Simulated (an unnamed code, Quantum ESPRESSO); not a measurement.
# Mode couplings of IrAu in the L10 ordering in a second program, part 3 of 6

Each step names its level of theory.

So far, highest frequency, solved or plainly interpolated (cm⁻¹): step 4 (phonons and couplings with ph.x: Methfessel–Paxton smearing …) 184. The relaxed cell has a = 2.851, c = 3.951 Å (conventional setting).

The structure was built from a prototype and need not be the compound's stable phase.

## 5. Ground state with pw.x

Level of this step: DFT PBE, scalar-relativistic, plane waves, GBRV ultrasoft pseudopotentials (Quantum ESPRESSO).

ph.x needs a tightly converged ground state on the same k mesh; the cell is that of the step before.

File pw.in:

```
 &control
    calculation='scf',
    prefix='x',
    outdir='./tmp',
    pseudo_dir='./pseudo',
    tprnfor=.true.,
    tstress=.true.,
 /
 &system
    ibrav=6,
    celldm(1)=5.38836347,
    celldm(3)=1.38548952,
    nat=2,
    ntyp=2,
    ecutwfc=25.0,
    ecutrho=200.0,
    occupations='smearing',
    smearing='mp',
    degauss=0.01469973,
    nbnd=23,
 /
 &electrons
    conv_thr=1.0d-11,
    mixing_beta=0.5,
 /
ATOMIC_SPECIES
 Au    196.9666  Au.upf
 Ir    192.2170  Ir.upf
ATOMIC_POSITIONS crystal
 Au     0.000000000   0.000000000   0.000000000
 Ir     0.500000000   0.500000000   0.500000000
K_POINTS automatic
 8 8 6 0 0 0
```

Launch:

```bash
OMP_NUM_THREADS=1 mpirun -n 4 pw.x -nk 4 -in pw.in > pw.x.log
```

The log of the run:

```text
[banner, memory and clock lines left out]
Program PWSCF v.7.5

     G-vector sticks info

     bravais-lattice index     =            6
     lattice parameter (alat)  =       5.3884  a.u.
     unit-cell volume          =     216.7574 (a.u.)^3
     number of atoms/cell      =            2
     number of atomic types    =            2
     number of electrons       =        26.00
     number of Kohn-Sham states=           23
     kinetic-energy cutoff     =      25.0000  Ry
     charge density cutoff     =     200.0000  Ry
     scf convergence threshold =      1.0E-11
     mixing beta               =       0.5000
     number of iterations used =            8  plain     mixing
     Exchange-correlation= SLA  PW   PBE  PBE
                           (   1   4   3   4   0   0   0)

     celldm(1)=   5.388363  celldm(2)=   0.000000  celldm(3)=   1.385490
     celldm(4)=   0.000000  celldm(5)=   0.000000  celldm(6)=   0.000000

     crystal axes: (cart. coord. in units of alat)
               a(1) = (   1.000000   0.000000   0.000000 )
               a(2) = (   0.000000   1.000000   0.000000 )
               a(3) = (   0.000000   0.000000   1.385490 )

     reciprocal axes: (cart. coord. in units 2 pi/alat)
               b(1) = (  1.000000  0.000000  0.000000 )
               b(2) = (  0.000000  1.000000  0.000000 )
               b(3) = (  0.000000  0.000000  0.721767 )

     PseudoPot. # 1 for Au read from file:
     ./pseudo/Au.upf
     Pseudo is Ultrasoft + core correction, Zval = 11.0
     Using radial grid of  985 points,  7 beta functions with:
                l(1) =   0
                l(2) =   0
                l(3) =   1
                l(4) =   1
                l(5) =   2
                l(6) =   2
                l(7) =   3
     Q(r) pseudized with  6 coefficients,  rinner =    1.900   1.900   1.900
                                                       1.900   1.900   1.900
                                                       1.900

     PseudoPot. # 2 for Ir read from file:
     ./pseudo/Ir.upf
     Pseudo is Ultrasoft + core correction, Zval = 15.0
     Using radial grid of  983 points,  7 beta functions with:
                l(1) =   0
                l(2) =   0
                l(3) =   1
                l(4) =   1
                l(5) =   1
                l(6) =   2
                l(7) =   2
     Q(r) pseudized with  8 coefficients,  rinner =    1.400   1.400   1.400
                                                       1.400   1.400

     atomic species   valence    mass     pseudopotential
     Au               11.00   196.96660     Au( 1.00)
     Ir               15.00   192.21700     Ir( 1.00)

     16 Sym. Ops., with inversion, found

   Cartesian axes

     site n.     atom                  positions (alat units)
         1        Au     tau(   1) = (   0.0000000   0.0000000   0.0000000  )
         2        Ir     tau(   2) = (   0.5000000   0.5000000   0.6927448  )

     number of k points=    60  Methfessel-Paxton smearing, width (Ry)=  0.0147
                       cart. coord. in units 2pi/alat
        k(    1) = (   0.0000000   0.0000000   0.0000000), wk =   0.0052083
        k(    2) = (   0.0000000   0.0000000   0.1202944), wk =   0.0104167
        k(    3) = (   0.0000000   0.0000000   0.2405889), wk =   0.0104167
        k(    4) = (   0.0000000   0.0000000  -0.3608833), wk =   0.0052083
        k(    5) = (   0.0000000   0.1250000   0.0000000), wk =   0.0208333
        k(    6) = (   0.0000000   0.1250000   0.1202944), wk =   0.0416667
        k(    7) = (   0.0000000   0.1250000   0.2405889), wk =   0.0416667
        k(    8) = (   0.0000000   0.1250000  -0.3608833), wk =   0.0208333
        k(    9) = (   0.0000000   0.2500000   0.0000000), wk =   0.0208333
        k(   10) = (   0.0000000   0.2500000   0.1202944), wk =   0.0416667
        k(   11) = (   0.0000000   0.2500000   0.2405889), wk =   0.0416667
        k(   12) = (   0.0000000   0.2500000  -0.3608833), wk =   0.0208333
        k(   13) = (   0.0000000   0.3750000   0.0000000), wk =   0.0208333
        k(   14) = (   0.0000000   0.3750000   0.1202944), wk =   0.0416667
        k(   15) = (   0.0000000   0.3750000   0.2405889), wk =   0.0416667
        k(   16) = (   0.0000000   0.3750000  -0.3608833), wk =   0.0208333
[...]
k(   53) = (   0.3750000  -0.5000000   0.0000000), wk =   0.0208333
        k(   54) = (   0.3750000  -0.5000000   0.1202944), wk =   0.0416667
        k(   55) = (   0.3750000  -0.5000000   0.2405889), wk =   0.0416667
        k(   56) = (   0.3750000  -0.5000000  -0.3608833), wk =   0.0208333
        k(   57) = (  -0.5000000  -0.5000000   0.0000000), wk =   0.0052083
        k(   58) = (  -0.5000000  -0.5000000   0.1202944), wk =   0.0104167
        k(   59) = (  -0.5000000  -0.5000000   0.2405889), wk =   0.0104167
        k(   60) = (  -0.5000000  -0.5000000  -0.3608833), wk =   0.0052083

     Dense  grid:    10329 G-vectors     FFT dimensions: (  25,  25,  36)

     Smooth grid:     3687 G-vectors     FFT dimensions: (  18,  18,  24)

     Check: negative core charge=   -0.000001

     Initial potential from superposition of free atoms

     starting charge      25.4998, renormalised to      26.0000

     negative rho (up, down):  3.782E-01 0.000E+00
     Starting wfcs are   21 randomized atomic wfcs +    2 random wfcs

     Self-consistent Calculation

     iteration #  1     ecut=    25.00 Ry     beta= 0.50
     Davidson diagonalization with overlap
     ethr =  1.00E-02,  avg # of iterations =  5.2

     negative rho (up, down):  3.352E-01 0.000E+00

     total energy              =    -296.49128674 Ry
     estimated scf accuracy    <       0.76262065 Ry

     iteration #  2     ecut=    25.00 Ry     beta= 0.50
     Davidson diagonalization with overlap
     ethr =  2.93E-03,  avg # of iterations =  2.5

     negative rho (up, down):  3.401E-01 0.000E+00

     total energy              =    -296.60410327 Ry
     estimated scf accuracy    <       0.20504228 Ry

     iteration #  3     ecut=    25.00 Ry     beta= 0.50
     Davidson diagonalization with overlap
     ethr =  7.89E-04,  avg # of iterations =  2.5

     negative rho (up, down):  3.350E-01 0.000E+00

     total energy              =    -296.65528411 Ry
     estimated scf accuracy    <       0.20834181 Ry

     iteration #  4     ecut=    25.00 Ry     beta= 0.50
     Davidson diagonalization with overlap
     ethr =  7.89E-04,  avg # of iterations =  1.8

     negative rho (up, down):  3.305E-01 0.000E+00

[...]
29.0091  30.2539  30.2598  33.8929  36.2856  38.2113  38.6101

          k = 0.0000 0.1250 0.1203 (   456 PWs)   bands (ev):

   -29.8347 -29.8125 -29.7728   9.6538  12.1795  12.4710  14.3240  14.6296
    15.4638  15.6996  16.7108  17.4756  18.5597  19.1851  20.9419  27.5048
    30.2573  30.5484  30.9613  34.2474  35.0894  37.9376  38.6024

          k = 0.0000 0.1250 0.2406 (   458 PWs)   bands (ev):

   -29.8384 -29.8128 -29.7733  10.5770  12.3625  12.7353  14.3484  14.8379
    15.3058  15.4449  15.6830  17.1653  18.1614  18.9864  19.0518  29.7771
    30.2540  32.8400  33.4491  33.8223  35.2066  37.5037  37.7795

          k = 0.0000 0.1250-0.3609 (   454 PWs)   bands (ev):

   -29.8403 -29.8128 -29.7730  11.5120  12.1360  12.8522  14.4096  14.5585
    15.0081  15.2873  15.5923  17.3380  17.9328  18.0382  18.9397  30.2540
    31.7235  32.1985  35.1978  35.2875  35.6297  36.3168  37.3154

          k = 0.0000 0.2500 0.0000 (   451 PWs)   bands (ev):

[...]
28.3773  30.2626  32.4260  33.9787  34.9556  37.7825  37.8189

          k = 0.0000 0.2500 0.1203 (   460 PWs)   bands (ev):

[...]
30.2475  30.7594  32.4670  32.8280  34.9638  37.1552  39.1228

          k = 0.0000 0.2500 0.2406 (   460 PWs)   bands (ev):

[...]
30.2420  30.4742  33.8052  34.0866  34.6051  36.5522  38.9419

          k = 0.0000 0.2500-0.3609 (   466 PWs)   bands (ev):

[...]
28.7668  30.2414  34.2399  34.7790  35.8521  36.6839  38.1386

          k = 0.0000 0.3750 0.0000 (   454 PWs)   bands (ev):

[...]
28.0522  30.2516  31.5676  33.8419  35.3411  36.5035  36.9642

          k = 0.0000 0.3750 0.1203 (   459 PWs)   bands (ev):

[...]
29.6613  30.2519  31.5642  34.5493  35.3434  35.7895  36.8169

          k = 0.0000 0.3750 0.2406 (   463 PWs)   bands (ev):

[...]
27.4164  30.2450  33.6072  33.6945  35.6011  35.6261  38.3891

          k = 0.0000 0.3750-0.3609 (   460 PWs)   bands (ev):

[...]
25.7792  30.2498  33.2286  33.4051  36.1803  37.3540  37.5641

          k = 0.0000-0.5000 0.0000 (   464 PWs)   bands (ev):

[...]
k = 0.0000-0.5000 0.1203 (   458 PWs)   bands (ev):

[...]
k = 0.0000-0.5000 0.2406 (   464 PWs)   bands (ev):

[...]
k = 0.0000-0.5000-0.3609 (   464 PWs)   bands (ev):

[...]
k = 0.1250 0.1250 0.0000 (   464 PWs)   bands (ev):

[...]
k = 0.1250 0.1250 0.1203 (   454 PWs)   bands (ev):

[...]
k = 0.1250 0.1250 0.2406 (   457 PWs)   bands (ev):

[...]
k = 0.1250 0.1250-0.3609 (   458 PWs)   bands (ev):

[...]
k = 0.1250 0.2500 0.0000 (   456 PWs)   bands (ev):

[...]
k = 0.1250 0.2500-0.3609 (   460 PWs)   bands (ev):

[...]
k = 0.1250 0.3750-0.3609 (   458 PWs)   bands (ev):

[...]
k = 0.1250-0.5000 0.0000 (   462 PWs)   bands (ev):

[...]
k = 0.1250-0.5000 0.1203 (   458 PWs)   bands (ev):

[...]
k = 0.1250-0.5000 0.2406 (   468 PWs)   bands (ev):

[...]
k = 0.1250-0.5000-0.3609 (   456 PWs)   bands (ev):

[...]
k = 0.2500 0.2500 0.1203 (   457 PWs)   bands (ev):

[...]
k = 0.2500 0.2500 0.2406 (   460 PWs)   bands (ev):

[...]
k = 0.2500 0.2500-0.3609 (   458 PWs)   bands (ev):

[...]
k = 0.2500 0.3750 0.0000 (   451 PWs)   bands (ev):

[...]
k = 0.2500 0.3750 0.1203 (   453 PWs)   bands (ev):

[...]
k = 0.2500 0.3750 0.2406 (   459 PWs)   bands (ev):

[...]
k = 0.2500 0.3750-0.3609 (   464 PWs)   bands (ev):

[...]
k = 0.2500-0.5000 0.0000 (   454 PWs)   bands (ev):

[...]
k = 0.2500-0.5000 0.1203 (   456 PWs)   bands (ev):

[...]
k = 0.2500-0.5000 0.2406 (   462 PWs)   bands (ev):

[...]
k = 0.2500-0.5000-0.3609 (   460 PWs)   bands (ev):

[...]
k = 0.3750 0.3750 0.0000 (   454 PWs)   bands (ev):

[...]
k = 0.3750 0.3750 0.1203 (   453 PWs)   bands (ev):

[...]
k = 0.3750 0.3750 0.2406 (   452 PWs)   bands (ev):

[...]
k = 0.3750 0.3750-0.3609 (   458 PWs)   bands (ev):

[...]
k = 0.3750-0.5000 0.0000 (   456 PWs)   bands (ev):

[...]
27.7907  29.6149  30.1214  30.2399  30.6289  30.6949  38.3477

          k = 0.3750-0.5000 0.1203 (   460 PWs)   bands (ev):

[...]
27.0900  29.5139  29.7119  30.2392  31.0179  31.6065  38.4547

          k = 0.3750-0.5000 0.2406 (   452 PWs)   bands (ev):

[...]
25.8689  28.9474  29.4834  30.2556  31.3356  31.6819  39.0205

          k = 0.3750-0.5000-0.3609 (   452 PWs)   bands (ev):

[...]
25.1712  28.4569  29.6018  30.2641  30.7802  31.7274  39.2032

          k =-0.5000-0.5000 0.0000 (   444 PWs)   bands (ev):

   -29.9973 -29.9973 -29.7904  11.5942  12.0942  12.2026  12.2026  17.0631
    17.5612  19.0336  19.0336  19.1847  20.2517  20.2517  20.3884  26.0453
    27.1299  29.2349  29.8049  29.8049  30.2536  30.5157  37.9586

          k =-0.5000-0.5000 0.1203 (   444 PWs)   bands (ev):

   -29.9974 -29.9974 -29.7910  11.8000  12.3940  12.3940  12.3953  17.0639
    17.2056  17.5248  17.5248  18.9193  20.3903  21.9965  21.9965  25.1929
    26.8814  29.4583  29.4583  29.8433  30.0120  30.2625  38.9409

          k =-0.5000-0.5000 0.2406 (   460 PWs)   bands (ev):

   -29.9981 -29.9981 -29.7940  12.2726  12.9196  12.9196  13.2288  15.8985
    15.8985  16.2168  17.0653  18.2973  20.3907  24.1492  24.3158  24.3158
    26.4242  28.3560  28.3560  29.3811  30.2439  30.4044  39.2202

          k =-0.5000-0.5000-0.3609 (   448 PWs)   bands (ev):

   -29.9980 -29.9980 -29.7948  12.5534  13.3858  13.3858  14.0515  15.0601
    15.0601  15.2978  17.0661  17.9275  20.3951  23.7840  26.2242  26.4523
    26.4523  26.6403  26.6403  29.1596  30.2650  30.5499  39.2259

     the Fermi energy is    18.8249 ev

!    total energy              =    -296.68077461 Ry
     estimated scf accuracy    <          5.1E-12 Ry
     smearing contrib. (-TS)   =      -0.00011530 Ry
     internal energy E=F+TS    =    -296.68065931 Ry

     The total energy is F=E-TS. E is the sum of the following terms:
     one-electron contribution =      -6.62514543 Ry
     hartree contribution      =      29.70898223 Ry
     xc contribution           =    -112.58451630 Ry
     ewald contribution        =    -207.17997982 Ry

     convergence has been achieved in  11 iterations

     negative rho (up, down):  3.305E-01 0.000E+00

     Forces acting on atoms (cartesian axes, Ry/au):

     atom    1 type  1   force =     0.00000000    0.00000000    0.00000000
     atom    2 type  2   force =     0.00000000    0.00000000    0.00000000

     Total force =     0.000000     Total SCF correction =     0.000000

     Computing stress (Cartesian axis) and pressure

     negative rho (up, down):  3.305E-01 0.000E+00
          total   stress  (Ry/bohr**3)                   (kbar)     P=      -44.22
  -0.00026941   0.00000000   0.00000000          -39.63        0.00        0.00
   0.00000000  -0.00026941   0.00000000            0.00      -39.63        0.00
   0.00000000   0.00000000  -0.00036302            0.00        0.00      -53.40

     XML data file, charge density, pseudopotentials, collected wavefunctions
```

Hardware: 4 MPI ranks of Arm Neoverse V2, shared host.

This step gave:

| Quantity | Value |
| --- | --- |
| pressure | -4.422 GPa |

With these potentials, mesh and smearing the cell is at -4.4 GPa; at this low cutoff most of that is Pulay stress.

(Continued in part 4 of 6.)

[Logs are printed without paths, hosts, clocks, repeated set-up lines and the standing remarks that a program may print on its own settings, such as how far it seeks lower states.]

[Hosts, paths, dates, database ids (printed as entryN), source tags and the programs' standing remarks are cut or masked in the printed files.]
